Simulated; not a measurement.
# Twisted silicene bilayer, 13.17° (76 atoms): cheaper and dearer calculations compared, part 2 of 2

Aim: see how far forces and energy of twisted silicene bilayer, 13.17° (76 atoms) move when the settings change, and what each change costs. A setting counts as converged where the r.m.s. difference of forces stays under 1 % of the r.m.s. force.

Kohn-Sham DFT, PBE+D4, PAW (set soft_2), plane waves.

The cell: 76 Si. Beside vacuum, support functions can miss their usual error bounds without a warning.

So far. Step 4 (Support functions high): The refusal is over memory: the job needs 8.35 GiB where 8.00 GiB were allowed.

## Step 5: Support functions low

The cell is solved in localised support functions. The level low gives here a grid of 72×72×72 points and a radius of 4.55 Å.

This step: Kohn-Sham DFT, PBE+D4, PAW (set soft_2), localised support functions (low).

input.yaml reads:

```yaml
crystal:
  lattice:
    - [16.8253, 0.0, 0.0]
    - [-8.41265, 14.57114, 0.0]
    - [0.0, 0.0, 16.17]
  atoms:
    [... the 76 atom lines of step 2 ...]
kpoints:
  mp_grid: { grid: [3, 3, 1] }
hamiltonian:
  xc: pbe
  dispersion: d4
scf:
  occupations: { method: fermi_dirac, width: 0.025 }
  eigensolver: { kind: { support_functions: { accuracy: low } } }
  mixing: { beta: 0.4 }
  max_iter: 150
output:
  forces: true
  eigenvalues: true
```

The run is started by

```sh
> dft run input.yaml --threads 4 --pin off --max-ram 8192MiB --backend cpu --events-out ev --progress --plain --runs-dir out
```

Numbers of over 12 decimals in the logs are rounded to 6 here.

The log of the run:

```text
[...]
Crystal: 76 atoms, lattice volume = 3964.299 Å³
Basis set: ecut = 420 eV, 77455 PW (Γ), exchange–correlation on 240×240×240 points (8 copies of the dense FFT grid, shifted against one another)
Bands: 183, of which v1, the nominal top of the filled ones, is band 152 counted from 1 (151 counted from 0)
Symmetry: 1 space group operations
k-points: 5 of 9 (time reversal used)
[...]
Eigensolver: Support functions (low, 72×72×72 points, laid for a spacing of at most 0.257060 Å, radius 4.554821 Å, 103 sites without an atom, 0 species' potentials softened for the grid, 1 wholly corrected for its errors in the mean over positions, 1 with the egg-box correction, energy correction by stochastic trace)
[...]
SCF iter   1: F=—  HF=-48282.023265 eV  |F-HF|=—  |Δ(HF+E_count)|=         —  Δρ=2.16e-2  dr2=1.93e1  ethr=1.00e-1
[...]
SCF iter   9: F=—  HF=-48296.627933 eV  |F-HF|=—  |Δ(HF+E_count)|=   9.19e-4  Δρ=2.33e-5  dr2=7.13e-5  ethr=9.75e-8  κ⁻¹=1.6e-7(r=7)
SCF iter  10: F=-48296.628557 eV  HF=-48296.628562 eV  |F-HF|=5.26e-6  |Δ(HF+E_count)|=   6.29e-4  Δρ=1.16e-5  dr2=1.50e-5  ethr=2.34e-8
SCF 1 converged in 10 iterations: F = -48296.634821 eV  dr2 = 1.50e-5
[...]
SCF converged after 10 iterations
Stability not checked: this state was not tested for a lower state beside it, because the mixer in use, unlike msr1, does not test its closes by its own steps (another_mixer; see scf.mixing.algorithm and scf.lower_state_search)
Free energy (F): -48296.634821 eV
[...]
Internal energy: -48296.575967 eV  (E = F + TS)
E sigma→0 (E₀):  -48296.605394 eV
Entropy (-TS):   -0.058855 eV (-0.774 meV/atom)
Fermi energy:    -0.409769 eV
[...]
Σ components = -48296.634821   (vs F -48296.634821, Δ=0.00e0)
--- Forces (eV/Å), atoms counted from 1 ---
  atom   1  Si     0.04937039     0.02302639     0.46082860
  atom   2  Si    -0.25396307     0.15957336    -0.13464131
  atom   3  Si     0.02470444    -0.31371729     0.33466204
  atom   4  Si    -0.09365432     0.12742682    -0.05943291
[...]
atom  76  Si     0.03485153    -0.06515189    -0.38292132
  max |Σ_I F_I| component: 7.64e-4 eV/Å
--- Band table (eV; the first three rows and the last of 5) ---
[...]
```

Wall time 2.3 min (4 threads of Arm Neoverse V1, shared host); peak memory 4.4 GiB; 8.9 min of CPU time.

The program notes that the band table was not solved further than the SCF left it and it switched symmetry off.

Keys that differ from the reference: support_functions.accuracy = "low", scf.max_iter = 150 and scf.mixing.beta = 0.4.

Forces differ from the reference by 0.15 meV/Å r.m.s., 0.064 % of their size, well within a tolerance of 1 %; the energy by -0.26 meV/atom.

## Step 6: Γ point alone

Γ alone is the cheapest sampling; it is sound only if the cell is large enough.

This step: Kohn-Sham DFT, PBE+D4, PAW (set soft_2), plane waves.

input.yaml, the sections that differ from step 5:

```yaml
kpoints:
  mp_grid: { grid: [1, 1, 1] }
scf:
  occupations: { method: fermi_dirac, width: 0.025 }
output:
  forces: true
  populations: true
  dos:
    method: { smearing: { sigma: 0.1 } }
    de: 0.1
    projected:
      site_lists:
        Si: [Si]
        layer_1: [0, 1, 2, 3, 4, 5, 6, 7, 8, 9, 10, 11, 12, 13, 14, 15, 16, 17, 18, 19, 20, 21, 22, 23, 24, 25, 26, 27, 28, 29, 30, 31, 32, 33, 34, 35, 36, 37]
        layer_2: [38, 39, 40, 41, 42, 43, 44, 45, 46, 47, 48, 49, 50, 51, 52, 53, 54, 55, 56, 57, 58, 59, 60, 61, 62, 63, 64, 65, 66, 67, 68, 69, 70, 71, 72, 73, 74, 75]
  eigenvalues: true
# crystal, hamiltonian: as in step 5
```

The log of the run:

```text
[...]
Crystal: 76 atoms, lattice volume = 3964.299 Å³
Basis set: ecut = 420 eV, 77455 PW (Γ), exchange–correlation on 240×240×240 points (8 copies of the dense FFT grid, shifted against one another)
Bands: 228, of which v1, the nominal top of the filled ones, is band 152 counted from 1 (151 counted from 0)
Symmetry: 1 space group operations
[...]
k-points: 1
[...]
SCF iter   1: F=—  HF=-48295.693496 eV  |F-HF|=—  |Δ(HF+E_count)|=         —  Δρ=2.07e-3  dr2=3.76e-1  ethr=1.77e-3  ⟨swp⟩=8.0  Hψ=1245  notcnv=0  defer=28
[...]
SCF iter  12: F=-48295.709382 eV  HF=-48295.709382 eV  |F-HF|=1.69e-8  |Δ(HF+E_count)|=   5.96e-8  Δρ=4.03e-7  dr2=3.78e-8  ethr=3.29e-11  ⟨swp⟩=17.0  Hψ=1789  notcnv=0
SCF 1 converged in 12 iterations: F = -48295.709382 eV  dr2 = 3.78e-8
[...]
SCF converged after 12 iterations
Free energy (F): -48295.709382 eV
[...]
Internal energy: -48295.709219 eV  (E = F + TS)
E sigma→0 (E₀):  -48295.709301 eV
Entropy (-TS):   -0.000163 eV (-0.002 meV/atom)
Fermi energy:    -0.401058 eV
[...]
--- Forces (eV/Å), atoms counted from 1 ---
  atom   1  Si    -0.01072391     0.00649873     0.26291596
  atom   2  Si    -0.22103921     0.19301002    -0.19183421
  atom   3  Si    -0.01739652    -0.23957514     0.14366200
  atom   4  Si    -0.04996262     0.10341029    -0.11401884
  atom   5  Si     0.13826727     0.02873242     0.08885812
  atom   6  Si    -0.04647100     0.13255395    -0.19316571
  atom   7  Si    -0.23121439    -0.26830535     0.29627287
  atom   8  Si    -0.07239770     0.03694210    -0.12066065
  atom   9  Si     0.29627819    -0.06695302     0.43524119
  atom  10  Si    -0.18942422     0.23345971    -0.17148636
  atom  11  Si     0.10065441    -0.05359605     0.31049863
  atom  12  Si     0.06767366    -0.11080096    -0.11662452
  atom  13  Si    -0.03417321    -0.07148962     0.12094108
  atom  14  Si    -0.09382736     0.26020547    -0.19471949
[...]
atom  75  Si     0.09837516     0.03661288     0.19564285
  atom  76  Si     0.02903973    -0.13146632    -0.10076644
  max |Σ_I F_I| component: 2.41e-6 eV/Å
--- Band table (eV) ---
[...]
--- Löwdin populations: 76 sites ---
  site symbol       q [e]
     0     Si      3.9503
     1     Si      3.9512
     2     Si      3.9599
[...]
75     Si      3.9498
  spilling = 0.012135 (of n_electrons = 304.000000)
```

The job ended after 43 s (4 threads; peak memory 3.2 GiB; 2.8 min of CPU time).

Forces differ from the reference by 96 meV/Å r.m.s., 41 % of their size, far over a tolerance of 1 %; the energy by +12 meV/atom. The setting is coarser than the default on purpose.

Runs without a result: support functions high (refused); support functions high (refused).

## Step 7: What each setting buys

Differences are against the plane-wave reference (Kohn-Sham DFT, PBE+D4, PAW (set soft_2), plane waves), whose r.m.s. force component is 0.235 eV/Å. Energies are set beside the reference only for runs with its functional, potentials and electron count. Times are for 4 threads of Arm Neoverse V1, shared host. The reference's time includes the DOS, ELF and grids, which some other runs skip.

| run | Δ force, r.m.s. (meV/Å) | share of r.m.s. force (%) | Δ energy (meV/atom) | cycles | time | host memory (GiB) |
| --- | --- | --- | --- | --- | --- | --- |
| reference | - | - | - | 11 | 6.8 min | 6.4 |
| support functions low | 0.151 | 0.0642 | -0.263 | 10 | 2.3 min | 4.4 |
| Γ point alone | 95.8 | 40.7 | 11.9 | 12 | 43 s | 3.2 |

## Step 8: The reference in detail

The comparisons rest on this run, so its electronic structure is set out here.

Length of the force by element:

| element | coordination | atoms | mean length of the force (eV/Å) | spread | least | most |
| --- | --- | --- | --- | --- | --- | --- |
| Si | all | 76 | 0.374 | 0.162 | 0.0443 | 0.704 |

Intrinsic-atomic-orbital charges by element:

| element | coordination | atoms | mean charge (e) | spread | least | most |
| --- | --- | --- | --- | --- | --- | --- |
| Si | all | 76 | 0 | 0.0141 | -0.028 | 0.0328 |

By region:

| region | atoms | mean length of the force (eV/Å) | net charge (e) |
| --- | --- | --- | --- |
| layer 1 | 38 | 0.373 | 0 |
| layer 2 | 38 | 0.376 | 0 |

Density of states as counts of states in windows of 1 eV (from the Fermi level), total and the larger projections:

| from (eV) | to (eV) | total | Si p | layer 1 | layer 2 | Si s |
| --- | --- | --- | --- | --- | --- | --- |
| -12 | -11 | 4.4 | 0.4 | 2.2 | 2.2 | 4.0 |
| -11 | -10 | 24.6 | 4.8 | 12.2 | 12.2 | 19.5 |
| -10 | -9 | 29.6 | 8.6 | 14.6 | 14.7 | 20.7 |
| -9 | -8 | 16.7 | 5.3 | 8.3 | 8.2 | 11.2 |
| -8 | -7 | 20.7 | 10.2 | 10.2 | 10.2 | 10.2 |
| -7 | -6 | 19.0 | 10.0 | 9.4 | 9.4 | 8.8 |
| -6 | -5 | 12.6 | 7.0 | 6.2 | 6.2 | 5.4 |
| -5 | -4 | 20.8 | 15.9 | 10.2 | 10.3 | 4.6 |
| -4 | -3 | 40.8 | 36.9 | 20.1 | 20.1 | 3.4 |
| -3 | -2 | 53.0 | 50.1 | 26.2 | 26.1 | 2.2 |
| -2 | -1 | 40.5 | 38.6 | 20.0 | 19.9 | 1.3 |
| -1 | 0 | 22.6 | 20.9 | 11.1 | 11.1 | 1.3 |
| 0 | 1 | 21.3 | 18.2 | 10.1 | 10.1 | 1.9 |
| 1 | 2 | 49.5 | 33.0 | 22.1 | 22.1 | 11.2 |

The curve was stored every 0.100 eV, coarse against its broadening of 0.08 eV, so these counts are rough.

The levels nearest the highest filled one (over half full), pooled over k-points and spins:

| level less the highest filled one (eV) | occupation |
| --- | --- |
| -0.230 | 2 |
| -0.226 | 2 |
| -0.222 | 2 |
| -0.189 | 2.00 |
| -0.180 | 2.00 |
| 0 | 1.01 |
| 0.0028 | 0.958 |
| 0.0028 | 0.958 |
| 0.0136 | 0.747 |
| 0.0163 | 0.697 |
| 0.0197 | 0.637 |
| 0.0268 | 0.521 |

Planar average of the electrostatic potential energy along the normal, with the Fermi level as zero, after a running mean with a triangular window 4 Å wide at its base:

| height (Å) | potential energy (eV) |
| --- | --- |
| 0.0 | 4.70 |
| 0.4 | 4.70 |
| 0.9 | 4.70 |
| 1.3 | 4.70 |
| 1.9 | 4.69 |
| 2.3 | 4.68 |
| 2.7 | 4.64 |
| 3.2 | 4.46 |
| 3.6 | 4.03 |
| 4.2 | 2.62 |
| 4.6 | 0.82 |
| 5.0 | -1.38 |
| 5.5 | -4.25 |
| 5.9 | -5.73 |
| 6.5 | -5.86 |
| 6.9 | -4.60 |
| 7.3 | -2.85 |
| 7.8 | -1.09 |
| 8.2 | -0.90 |
| 8.8 | -2.30 |
| 9.2 | -4.04 |
| 9.6 | -5.55 |
| 10.1 | -5.99 |
| 10.5 | -4.85 |
| 11.0 | -2.14 |
| 11.5 | 0.11 |
| 11.9 | 2.08 |
| 12.4 | 3.78 |
| 12.8 | 4.36 |
| 13.3 | 4.61 |
| 13.7 | 4.67 |
| 14.1 | 4.69 |
| 14.7 | 4.70 |
| 15.1 | 4.70 |
| 15.6 | 4.70 |
| 16.0 | 4.70 |

Electrostatic potential energy in the ca plane at fractional y = 0.017, with atoms of Si within 0.2 Å of it. With pseudopotentials it is smooth inside the atoms' cores, unlike the true potential.

Ten even steps from '0' (-26 eV) to '9' (4 eV), each cell a mean:
```
99999999999999999999999999989999999999999999
99999999999999987667899998544689999999999999
99999999999999861003799984000058999999999999
99999999999999863114799986100268999999999999
99999999999999887778999986556799999999999999
99999999999998753468999840002789999999999999
99999999999998742368999850002799999999999999
99999999999999876668999987667899999999999999
99999999999999987778999999999999999999999999
99999999999999887889999999999999999999999999
99999999999998743478999998888899999999999999
99999999999998753468999997645689999999999999
99999999999999887788999997533589999999999999
99999999999999999899999998877899999999999999
99999999999999999999999998778999999999999999
99999999999999988788999987667899999999999999
99999999999999863114799987655789999999999999
99999999999999840001689997522589999999999999
99999999999999874336899998766889999999999999
99999999999998621258999975346899999999999999
99999999999997200016899850003799999999999999
99999999999998632258999975346899999999999999
99999999999999988889999998888999999999999999
99999999999999999999999999999999999999999999
```
Columns run along c (16.2 Å; values clipped at the 3rd and 97th percentile), rows up along a (16.8 Å). Atoms in or near the plane, at fractional coordinates: Si at (0.37, 0.14), Si at (0.63, 0.88).

ELF in the ca plane at fractional y = 0.017, with atoms of Si within 0.2 Å of it. It is the smooth field of the valence electrons, not physical close to the nuclei.

Ten even steps from '0' (0.00) to '9' (0.92), each cell a mean:
```
00000000000001112221100011222211000000000000
00000000000013567776520135555666421000000000
00000000000124677778741245334698752100000000
00000000000013566567731257666898642000000000
00000000000135678876411489999975310000000000
00000000001357776665212686556643100000000000
00000000001368899997522686556653100000000000
00000000000135789998621356776542100000000000
00000000000012345565420012222211000000000000
00000000000124555554200011111100000000000000
00000000001357776665210145666532100000000000
00000000001368899998511368999986420000000000
00000000000124678876410247777887521000000000
00000000000000112222100134566654210000000000
00000000000001111111000245554421000000000000
00000000000012455655311468887653100000000000
00000000000124677668741379999986421000000000
00000000000023564347851146767787531000000000
00000000000135789998731146777765310000000000
00000000012478988887511477777642100000000000
00000000013689854245312687567642100000000000
00000000002467765555311478888653100000000000
00000000000012333322100123333221000000000000
00000000000000000000000000000000000000000000
```
Columns run along c (16.2 Å), rows up along a (16.8 Å). Atoms in or near the plane, at fractional coordinates: Si at (0.37, 0.14), Si at (0.63, 0.88).

Intrinsic-atomic-orbital charges run from -0.03 to +0.03 e. Within 0.4 eV of the Fermi level the largest share is Si p (94 % of the projected weight). The potential stands 4.70 eV above the Fermi level over the upper face and 4.70 eV under the lower one, a reading of the work function, with no dipole correction.

## Step 9: Distances and neighbours

Bonds and neighbours are counted at the geometry of the runs.

Normalised to the volume that the atoms fill. Pair distribution function in bins of 0.1 Å:

| r (Å) | total |
| --- | --- |
| 2.15 | 0.00 |
| 2.25 | 9.18 |
| 2.35 | 0.08 |
| 2.45 | 0.00 |
| 2.55 | 0.00 |
| 2.65 | 0.00 |
| 2.75 | 0.00 |
| 2.85 | 0.00 |
| 2.95 | 0.00 |
| 3.05 | 0.00 |
| 3.15 | 0.00 |
| 3.25 | 0.04 |
| 3.35 | 0.04 |
| 3.45 | 0.18 |
| 3.55 | 0.00 |
| 3.65 | 0.19 |
| 3.75 | 0.36 |
| 3.85 | 6.57 |
| 3.95 | 0.32 |
| 4.05 | 0.31 |
| 4.15 | 0.31 |
| 4.25 | 0.42 |
| 4.35 | 0.27 |
| 4.45 | 2.45 |
| 4.55 | 0.59 |
| 4.65 | 0.53 |
| 4.75 | 0.22 |
| 4.85 | 0.34 |
| 4.95 | 0.14 |
| 5.05 | 0.36 |
| 5.15 | 0.36 |
| 5.25 | 0.57 |
| 5.35 | 0.00 |
| 5.45 | 0.25 |
| 5.55 | 0.22 |
| 5.65 | 0.29 |
| 5.75 | 0.36 |
| 5.85 | 0.98 |
| 5.95 | 2.34 |
| 6.05 | 0.06 |
| 6.15 | 0.30 |
| 6.25 | 0.40 |
| 6.35 | 0.21 |
| 6.45 | 0.31 |

Bonds by pair of elements; cutoffs follow the first minimum of g(r), held within bounds set by covalent radii, and pairs that aren't listed don't count as bonded:

| pair A-B | cutoff (Å) | bonds | mean length (Å) | spread (Å) | shortest (Å) | B about A | A about B |
| --- | --- | --- | --- | --- | --- | --- | --- |
| Si-Si | 2.68 | 114 | 2.27 | 0.013 | 2.24 | 3 | 3 |

How many atoms have how many bonded neighbours:

| element | mean | 3 |
| --- | --- | --- |
| Si | 3 | 76 |

The first peak of g(r) lies near 2.27 Å. Counting bonds as in the table, all Si atoms have 3 bonded neighbours.

A closer look about Si63, whose charge lies farthest from its element's mean: 10 atoms, nearest first, numbered in the order of the input, with positions taken from that point.

| atom | x | y | z | distance (Å) | bonds | intrinsic-atomic-orbital charge (e) | Fx | Fy | Fz (eV/Å) |
| --- | --- | --- | --- | --- | --- | --- | --- | --- | --- |
| Si63 | 0.00 | 0.00 | 0.00 | 0.00 | 3 | 0.03 | -0.22 | -0.12 | 0.04 |
| Si66 | 1.32 | 1.78 | -0.42 | 2.26 | 3 | -0.03 | 0.14 | 0.00 | -0.27 |
| Si64 | 0.87 | -2.06 | -0.44 | 2.28 | 3 | -0.03 | 0.51 | 0.33 | -0.24 |
| Si58 | -2.23 | 0.26 | -0.43 | 2.29 | 3 | -0.03 | 0.36 | -0.04 | -0.27 |
| Si55 | -3.54 | -1.53 | 0.00 | 3.85 | 3 | 0.02 | -0.18 | -0.20 | 0.02 |
| Si71 | 3.55 | 1.52 | 0.01 | 3.86 | 3 | 0.02 | -0.22 | -0.35 | 0.08 |
| Si45 | -0.43 | -3.84 | 0.01 | 3.86 | 3 | 0.02 | -0.25 | -0.26 | 0.11 |
| Si65 | 0.46 | 3.83 | 0.00 | 3.86 | 3 | 0.02 | -0.11 | -0.13 | 0.09 |
| Si57 | -3.11 | 2.29 | 0.00 | 3.86 | 3 | 0.02 | 0.26 | 0.32 | 0.06 |
| Si69 | 3.11 | -2.30 | 0.02 | 3.87 | 3 | 0.02 | -0.52 | -0.27 | 0.02 |

The column of bonds counts only the pairs Si-Si within 2.68 Å; other neighbours, such as metal atoms beside each other in a compound, aren't counted, and periodic images can show an atom twice.

## Step 10: What came out

```yaml
free_energy_per_atom: -635.4818 eV/atom
r_m_s_force_component: 0.2354 eV/Å
potential_in_mid_vacuum_over_the_fermi_level: 4.697 eV
wall_time_of_the_3_dft_runs: 9.7 min
```

No finished run tests a higher cutoff or a denser k-mesh on its own, so convergence there is open, and in a cell without a clear gap sampling can be the largest error. Of the numerical variants, support functions low (0.064 %) stays within 1 % of the reference; Γ point alone (41 %) lies over 1 %. Differences between support functions and plane waves include what basis error the plane-wave run still has.

No gap is quoted, since levels at the Fermi energy are partly filled. The potential stands 4.70 eV above the Fermi level over the upper face and 4.70 eV under the lower one, a reading of the work function, with no dipole correction. Counting bonds as in the table, all Si atoms have 3 bonded neighbours.

Caveats: The geometry was built by rule, was displaced at random and isn't relaxed at this level: its force components are 0.24 eV/Å r.m.s.

[Logs are printed without paths, hosts, clocks, repeated set-up lines and the standing remarks that a program may print on its own settings, such as how far it seeks lower states.]

[Hosts, paths, dates, database ids (printed as entryN), source tags and the programs' standing remarks are cut or masked in the printed files.]
